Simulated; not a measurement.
# CsPt (built on the sites of a database entry of LiPt): from the cell to its phonons, part 2 of 2

How does CsPt (built on the sites of a database entry of LiPt) vibrate, and is this structure a minimum?

DFT PBEsol, scalar-relativistic, plane waves, norm-conserving pseudopotentials.

So far. Step 4 (Tight relaxation): The forces vanish by symmetry and the pressure is 0.002 GPa, within the tolerances set. The cell now holds 25.64 Å³/atom. Step 5 (Zone-centre response): Before it was imposed, the acoustic sum rule was missed by 2.3e-4 eV/Å². Small misses are needed for a sound result but don't prove that mesh and cutoff are converged. The lowest optical mode is real, 25.3 cm⁻¹. The relaxed cell has a = 3.286, c = 5.483 Å (conventional setting).

The structure was built from a prototype and need not be the compound's stable phase.

### Step 6. Phonons on a q mesh

Stability and thermal properties need the whole zone. Linear response on a 3×3×2 q mesh gives force constants as far as a supercell of that size would.

input.yaml reads:

```yaml
crystal:
  lattice:
    - [3.2864672473, 0.0, 0.0]
    - [-1.6432336237, 2.8461641249, 0.0]
    - [0.0, 0.0, 5.4825948041]
  atoms:
    - { symbol: Cs, position: [0.0, 0.0, 0.5] }
    - { symbol: Pt, position: [0.6666666667, 0.3333333333, 0.0] }
kpoints:
  mp_grid: { grid: [15, 15, 8] }
hamiltonian:
  xc: pbesol
  pseudopotentials: { kind: nc }
scf:
  occupations: { method: methfessel_paxton, width: 0.2 }
output:
  eigenvalues: true
phonons:
  method: dfpt
  qmesh: [3, 3, 2]
  temperatures: { t_max: 1000, t_step: 50 }
  qpath:
    path:
      - [[0.0, 0.0, 0.0], [0.5, 0.0, 0.0], [0.33333333, 0.33333333, 0.0], [0.0, 0.0, 0.0], [0.0, 0.0, 0.5], [0.5, 0.0, 0.5], [0.33333333, 0.33333333, 0.5], [0.0, 0.0, 0.5]]
      - [[0.5, 0.0, 0.5], [0.5, 0.0, 0.0]]
      - [[0.33333333, 0.33333333, 0.5], [0.33333333, 0.33333333, 0.0]]
    npoints: 10
```

Launch:

```sh
$ dft run input.yaml --threads 8 --pin off --max-ram 14336MiB --backend cpu --events-out ev --progress --plain --runs-dir out
```

It took 5 min on 8 threads of AMD EPYC 7R43, shared host; peak memory 4.4 GiB; 38 min of CPU time.

Numbers from this step:

```yaml
sum_rule_residual_before_enforcement: 3.53e-4 eV/Å²
lowest_frequency_on_the_path: -85.02 cm⁻¹
highest_frequency_on_the_path_or_at_a_solved_wavevector: 180.3 cm⁻¹
lowest_mode_on_the_q_mesh_acoustic_modes_at_gamma_apart: -81.3 cm⁻¹
```

Frequencies (cm⁻¹) solved at each irreducible wavevector; negative means imaginary. Frequencies by wavevector, by row:

```
q in reciprocal lattice units  star  mode 1  mode 2  mode 3  mode 4  mode 5  mode 6
                        0 0 0     1       0       0       0    25.3    25.3   102.7
                     0 0 -0.5     1      16      16    22.2    22.2    81.6    93.2
                   0 0.3333 0     6   -65.5   -36.1    12.6      82    91.6   156.6
                0 0.3333 -0.5     6   -72.4     -35    61.9    80.9    83.7   156.2
              0.3333 0.3333 0     2   -71.2   -67.9     -23    88.7   149.5     154
           0.3333 0.3333 -0.5     2   -81.3   -69.1    43.4    86.7   149.6     154
```

Interpolated from a 3×3×2 q mesh. The phonon branches at the labelled points (cm⁻¹):

```
    point  branch 1  branch 2  branch 3  branch 4  branch 5  branch 6
        Γ         0         0         0        25        25       103
  halfway       -52       -28        17        68        95       128
        M       -77       -44       -14        90        93       180
  halfway       -76       -54       -19        89       116       173
        K       -71       -68       -23        89       150       154
  halfway       -58       -35        16        84        93       138
        Γ         0         0         0        25        25       103
  halfway        10        10        24        24        52       101
        A        16        16        22        22        82        93
  halfway       -58       -26        67        74        82       128
        L       -85       -43        47        86        92       180
  halfway       -84       -57        46        85       117       172
        H       -81       -69        43        87       150       154
  halfway       -64       -36        68        78        89       138
        A        16        16        22        22        82        93
jump to L       -85       -43        47        86        92       180
  halfway       -82       -44        33        88        93       180
        M       -77       -44       -14        90        93       180
jump to H       -81       -69        43        87       150       154
  halfway       -76       -70        29        88       150       154
        K       -71       -68       -23        89       150       154
```

Tetrahedra on a 24×24×12 mesh, mean over bins of 5 cm-1. Interpolated from a 3×3×2 q mesh. Phonon density of states against wavenumber; read off at these points:

```
wavenumber (cm⁻¹)  phonon density of states (1/cm⁻¹/cell)
              -88                                  3.0e-5
              -82                                  0.0294
              -78                                  0.0475
              -72                                  0.0344
              -68                                  0.0255
              -58                                  0.0264
              -52                                  0.0281
              -42                                  0.0396
              -38                                  0.0258
              -28                                  0.0164
              -22                                  0.0137
              -12                                  0.0114
               -8                                 0.00815
                2                                 0.00691
                8                                 0.00772
               12                                 0.00952
               22                                  0.0146
               28                                  0.0161
               38                                  0.0217
               42                                  0.0273
               48                                  0.0290
               52                                  0.0220
               58                                  0.0185
               68                                  0.0160
               72                                  0.0167
               82                                  0.0387
               88                                   0.126
               92                                  0.0662
              102                                  0.0229
              108                                  0.0152
              118                                  0.0129
              122                                  0.0121
              132                                  0.0111
              138                                  0.0104
              148                                 0.00922
              152                                 0.00992
              162                                  0.0316
              168                                  0.0259
              178                                  0.0191
              182                                  9.0e-5
```

The partial phonon density of states has structure finer than the step of the table below, so its rows give means over 10 cm⁻¹, whole bins alone (the curve runs from -94.8 to 195 cm⁻¹). Peaks (cm⁻¹: height): Cs 45.6: 0.0242, 56.5: 0.0211, 67.5: 0.0182, 78.4: 0.0237, 93.0: 0.0347, 102.1: 0.0281, 164.1: 0.0317; Pt -76.6: 0.0427, -43.7: 0.0384, 87.5: 0.0863.

Phonopy on the run's constants, 19x19x11 mesh, Gaussian sigma 2.1 cm-1. Interpolated from a 3×3×2 q mesh. Table of partial phonon density of states by wavenumber; means over each step; values in 1/cm⁻¹/cell:

```
wavenumber (cm⁻¹)       Cs       Pt
              -80  0.00362   0.0323
              -70  0.00166   0.0291
              -60  0.00112   0.0249
              -50   9.4e-4   0.0301
              -40   5.8e-4   0.0306
              -30   4.1e-4   0.0185
              -20  0.00281   0.0121
              -10  0.00444  0.00567
                0  0.00226  0.00240
               10  0.00492  0.00452
               20   0.0104  0.00398
               30   0.0122  0.00331
               40   0.0201  0.00580
               50   0.0196  0.00461
               60   0.0154  0.00297
               70   0.0128  0.00267
               80   0.0181   0.0182
               90   0.0300   0.0577
              100   0.0254  0.00751
              110   0.0126   5.1e-4
              120   0.0125   2.3e-4
              130   0.0104   1.3e-4
              140   0.0102   8.5e-5
              150   0.0103   5.8e-5
              160   0.0225   1.3e-4
              170   0.0241   1.1e-4
              180   0.0101   4.0e-5
              190   2.9e-5        0
```

Second derivatives of the energy by pair, one row for each kind of neighbour of each atom listed. Each entry sums the pair over the periodic images of the supercell that the q mesh stands for, and in a polar crystal it holds the long-range dipole part too. Force constants by pair, by row:

```
atom  neighbour  distance (Å)  third of the trace (eV/Å²)  along the pair's line (eV/Å²)
 Cs1     itself             0                       5.414                              –
 Cs1         Cs         3.286                     -0.6732                          -2.67
 Cs1         Pt         3.334                     -0.2231                        -0.8067
 Cs1         Pt         4.681                      0.0118                          0.067
 Cs1         Cs         5.483                     -0.0728                        -0.2722
 Cs1         Cs         5.692                     -0.0075                        -0.0082
 Cs1         Pt          5.72                      0.0204                           0.04
 Cs1         Cs         6.392                     -0.0216                        -0.0415
 Pt2     itself             0                      0.3076                              –
 Pt2         Pt         3.286                      0.2018                          0.772
 Pt2         Cs         3.334                     -0.2231                        -0.8067
 Pt2         Cs         4.681                      0.0118                          0.067
 Pt2         Pt         5.483                     -0.0589                        -0.2083
 Pt2         Pt         5.692                     -0.0446                        -0.0863
 Pt2         Cs          5.72                      0.0204                           0.04
 Pt2         Pt         6.392                     -0.0292                        -0.0653
```

Symmetry leaves 6 wavevectors to solve. The lowest mode among them, the acoustic zeros apart, lies at q = (0.333, 0.333, -0.5) and is imaginary, 81.3i cm⁻¹, so the energy falls along it. Between them the interpolated path dips to 85i cm⁻¹.

### Step 7. What came out

```yaml
space_group_after_relaxation_within_0p01_a: P-6m2
volume_per_atom: 25.6 Å³
electronic_character: no gap on this mesh
highest_optical_mode_at_the_zone_centre_no_lo_to_term: 103 cm⁻¹
lowest_optical_zone_centre_mode: 25.3 cm⁻¹
lowest_mode_on_the_q_mesh_acoustic_modes_at_gamma_apart: -81.3 cm⁻¹
highest_frequency_on_the_path_or_at_a_solved_wavevector: 180 cm⁻¹
imaginary_modes_on_the_3x3x2_q_mesh: yes
```

**Reading.** Modes are clearly imaginary (beyond 10i cm⁻¹) at 4 of the 6 irreducible wavevectors, most at q = (0.333, 0.333, -0.5) (81.3i cm⁻¹), so this structure is not a minimum of the energy. The optical modes at Γ span 25 to 103 cm⁻¹. With no gap, or one that is small against the smearing, the frequencies hang on the k mesh and the smearing, most of all near Kohn anomalies. The phonon runs are without spin polarisation, although the cell has an odd electron count. Spin-orbit coupling is left out, which can matter for the heavy elements here. A phonon run warned that its eigensolver left some bands unconverged in a pass. The starting cell was built on a prototype and not taken from a measurement, so the phase need not exist. These are harmonic frequencies at zero temperature: anharmonic shifts, linewidths and thermal expansion are left out.

[Logs are printed without paths, hosts, clocks, repeated set-up lines and the standing remarks that a program may print on its own settings, such as how far it seeks lower states.]

[Hosts, paths, dates, database ids (printed as entryN), source tags and the programs' standing remarks are cut or masked in the printed files.]
